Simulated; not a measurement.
# Pd(100) / 1 layer Pt(100) / Pd(100): conductance against the smearing width, part 2 of 2

A convergence study of Pd(100) / 1 layer Pt(100) / Pd(100) over the smearing width.

unnamed code; plane-wave DFT, PBE, PAW files; ballistic transport by layer matching (Landauer), zero bias.

So far, transmission per spin nearest the Fermi level: step 4 (rung 3) 1.39. Also lead conductance per cell (G₀): step 4 1.54.

## Step 5: Rung 4

This rung of a ladder sets the smearing width to 0.05 eV.

Contents of input.yaml:

```yaml
crystal:
  lattice:
    - [2.7505039575, 0.0, 0.0]
    - [0.0, 2.7505039575, 0.0]
    - [0.0, 0.0, 19.4973959618]
  atoms:
    - { symbol: Pd, position: [0.0, 0.0, 0.0498758912] }
    - { symbol: Pd, position: [0.5, 0.5, 0.1496276737] }
    - { symbol: Pd, position: [0.0, 0.0, 0.2493794561] }
    - { symbol: Pd, position: [0.5, 0.5, 0.3491312385] }
    - { symbol: Pt, position: [0.0, 0.0, 0.4501241088] }
    - { symbol: Pd, position: [0.5, 0.5, 0.551116979] }
    - { symbol: Pd, position: [0.0, 0.0, 0.6508687615] }
    - { symbol: Pd, position: [0.5, 0.5, 0.7506205439] }
    - { symbol: Pd, position: [0.0, 0.0, 0.8503723263] }
    - { symbol: Pd, position: [0.5, 0.5, 0.9501241088] }
kpoints:
  mp_grid: { grid: [11, 11, 2] }
hamiltonian:
  xc: pbe
scf:
  occupations: { method: fermi_dirac, width: 0.05 }
output:
  transmission:
    leads: [[0, 1]]
    kmesh: [18, 18]
    e_range: [-0.27, 0.27]
    de: 0.036
```

Started as:

```sh
> dft run input.yaml --threads 4 --pin off --max-ram 8192MiB --backend cpu --events-out ev --progress --plain --runs-dir out
```

Numbers of over 12 decimals in the logs are rounded to 6 here.

The log of the run:

```text
[...]
Crystal: 10 atoms, lattice volume = 147.503 Å³
Basis set: ecut = 420 eV, 2949 PW (Γ)
Bands: 108, of which v1, the nominal top of the filled ones, is band 90 counted from 1 (89 counted from 0)
Symmetry: 16 space group operations
[...]
k-points: 42 of 242
[...]
--- Transmission ---
  basis      : 69 plane waves across, 33 finite elements along
  points     : 55, standing for a mesh of 18 x 18
[...]
filled         : 11.9 meV over the level at which it is neutral
    channels       : 1.595679e0 a spin
[...]
slowest decay  : 0.0220 /Å at (0.5000, 0.1667)
  junction   : crystal 0 to crystal 0, -0.70 to 16.85 Å
    transmission   : 1.347603e0 a spin
[...]
resistance     : 1.0986e-4 Ω µm² beyond half of each lead's own
[key lines of the parts left out:]
SCF converged after 8 iterations
Free energy (F): -75278.629550 eV
Fermi energy:    20.240151 eV
```

Wall time 36 s (4 threads of Arm Neoverse V2, shared host); peak memory 0.85 GiB.

This step gave:

```yaml
free_energy: -75278.6296 eV
energy_at_zero_smearing: -75278.5362 eV
fermi_energy: 20.24 eV
step_of_the_lead_s_potential: 5.4 meV
ballistic_conductance_of_the_lead: 1.70e15 S/m²
estimated_errors_of_the_lead_s_conductance: 0, 11.1, 3.6 % (band edges, k-mesh, distance from neutral)
lead_conductance_per_cell: 1.660 G₀
conductance_of_the_junction: 1.43e15 S/m²
junction_conductance_per_cell: 1.399 G₀
estimated_errors_of_the_junction_s_conductance: 0.1, 2.3, 10.7, 5.1, 3.5 % (energy step, band edges, k-mesh, leads' steps, distance from neutral)
area_resistance_that_the_stack_adds_contact_term_taken_off_spin_by_spin: 0.1099 fΩ m²
```

Per spin. The transmission, zone mean by energy, zero at the Fermi level:

```csv
energy (eV),"transmission, zone mean"
-0.270,2.10
-0.234,2.22
-0.198,2.21
-0.162,2.15
-0.126,1.93
-0.090,1.88
-0.054,1.63
-0.018,1.45
0.018,1.35
0.054,1.17
0.090,1.04
0.126,0.962
0.162,0.877
0.198,0.840
0.234,0.832
0.270,0.661
```

The conductance of the junction is 1.4e15 S/m², 8.1 % over the 1.3e15 S/m² of the last finished run, within the error estimates, leads' steps apart, of 11 and 11 %.

## Step 6: Rung 5

This rung of a ladder sets the smearing width to 0.025 eV.

Changes to input.yaml since step 5:

```diff
@@ -21,3 +21,3 @@
 scf:
-  occupations: { method: fermi_dirac, width: 0.05 }
+  occupations: { method: fermi_dirac, width: 0.025 }
 output:
```

The log of the run:

```text
[...]
Crystal: 10 atoms, lattice volume = 147.503 Å³
Basis set: ecut = 420 eV, 2949 PW (Γ)
Bands: 108, of which v1, the nominal top of the filled ones, is band 90 counted from 1 (89 counted from 0)
Symmetry: 16 space group operations
[...]
k-points: 42 of 242
[...]
--- Transmission ---
  basis      : 69 plane waves across, 33 finite elements along
  points     : 55, standing for a mesh of 18 x 18
[...]
filled         : 1.1 meV under the level at which it is neutral
    channels       : 1.669753e0 a spin
[...]
slowest decay  : 0.0369 /Å at (0.5000, 0.0000)
  junction   : crystal 0 to crystal 0, -0.70 to 16.85 Å
    transmission   : 1.407178e0 a spin
[...]
resistance     : 1.0442e-4 Ω µm² beyond half of each lead's own
[key lines of the parts left out:]
SCF converged after 8 iterations
Free energy (F): -75278.558242 eV
Fermi energy:    20.228161 eV
```

Elapsed: 39 s, on 4 threads; peak memory 0.86 GiB.

This step gave:

| Property | Result |
| --- | --- |
| free energy | -75278.5582 eV |
| energy at zero smearing | -75278.5342 eV |
| Fermi energy | 20.23 eV |
| step of the lead's potential | 6.6 meV |
| ballistic conductance of the lead | 1.77e15 S/m² |
| estimated errors of the lead's conductance | 0, 11.1, 0.3 % (band edges, k-mesh, distance from neutral) |
| lead conductance per cell | 1.727 G₀ |
| conductance of the junction | 1.49e15 S/m² |
| junction conductance per cell | 1.457 G₀ |
| estimated errors of the junction's conductance | 0.5, 2.6, 10.8, 6.3, 0.3 % (energy step, band edges, k-mesh, leads' steps, distance from neutral) |
| area resistance that the stack adds (contact term taken off, spin by spin) | 0.1044 fΩ m² |

Per spin. Table of transmission, zone mean by energy, zero at the Fermi level:

```csv
energy (eV),"transmission, zone mean"
-0.270,2.15
-0.234,2.18
-0.198,2.19
-0.162,2.21
-0.126,2.01
-0.090,1.90
-0.054,1.66
-0.018,1.46
0.018,1.41
0.054,1.24
0.090,1.09
0.126,1.02
0.162,0.873
0.198,0.852
0.234,0.832
0.270,0.673
```

The conductance of the junction is 1.5e15 S/m², 4.2 % over the 1.4e15 S/m² of the last finished run, within the error estimates, leads' steps apart, of 11 and 11 %.

## Step 7: Cost and result by level

Times are for 4 threads of Arm Neoverse V2, shared host. The runs compared:

```csv
no.,rung (eV),conductance of the junction (S/m²),"area resistance that the stack adds (contact term taken off, spin by spin) (fΩ m²)",time,memory (GiB)
1,0.025,1.49e15,0.1044,39 s,0.86
2,0.05,1.43e15,0.1099,36 s,0.85
3,0.1,1.33e15,0.1188,38 s,0.85
```

The runs together. Transmission, zone mean against energy, zero at the Fermi level:

```csv
energy (eV),0.025,0.05,0.1
-0.270,2.15,2.10,2.17
-0.234,2.18,2.22,2.17
-0.198,2.19,2.21,2.19
-0.162,2.21,2.15,1.98
-0.126,2.01,1.93,1.88
-0.090,1.90,1.88,1.63
-0.054,1.66,1.63,1.42
-0.018,1.46,1.45,1.39
0.018,1.41,1.35,1.23
0.054,1.24,1.17,1.08
0.090,1.09,1.04,1.01
0.126,1.02,0.962,0.869
0.162,0.873,0.877,0.846
0.198,0.852,0.840,0.828
0.234,0.832,0.832,0.669
0.270,0.673,0.661,0.575
```

## Step 8: Results

| Quantity | Value |
| --- | --- |
| conductance, smearing width 0.1 | 1.326×10¹⁵ S/m² |
| conductance, smearing width 0.05 | 1.433×10¹⁵ S/m² |
| conductance, smearing width 0.025 | 1.492×10¹⁵ S/m² |

What this shows: Over the ladder the conductance spans 124 %. Distance from the last rung (0.025, 39 s): 0.4: 55 % in 33 s; 0.2: 27 % in 36 s; 0.1: 11 % in 38 s; 0.05: 4.0 % in 36 s. From 0.025 on, every rung lies within 2 % of the last, so this ladder doesn't show convergence. The area resistance, a difference of two terms and so more sensitive, spans 0.104 to 0.119 fΩ m² over the rungs at advised settings. The last rung is a reference, not a proven limit, and errors from the settings that all rungs share don't show in this ladder. Spin-orbit coupling is left out, which matters for Pt. Among the rungs at advised settings, the program's error estimate for the conductance, leads' steps apart, is near 11 %. Pt(100) is compressed by 0.82 % in plane to fit Pd(100).

[Logs are printed without paths, hosts, clocks, repeated set-up lines and the standing remarks that a program may print on its own settings, such as how far it seeks lower states.]

[Hosts, paths, dates, database ids (printed as entryN), source tags and the programs' standing remarks are cut or masked in the printed files.]
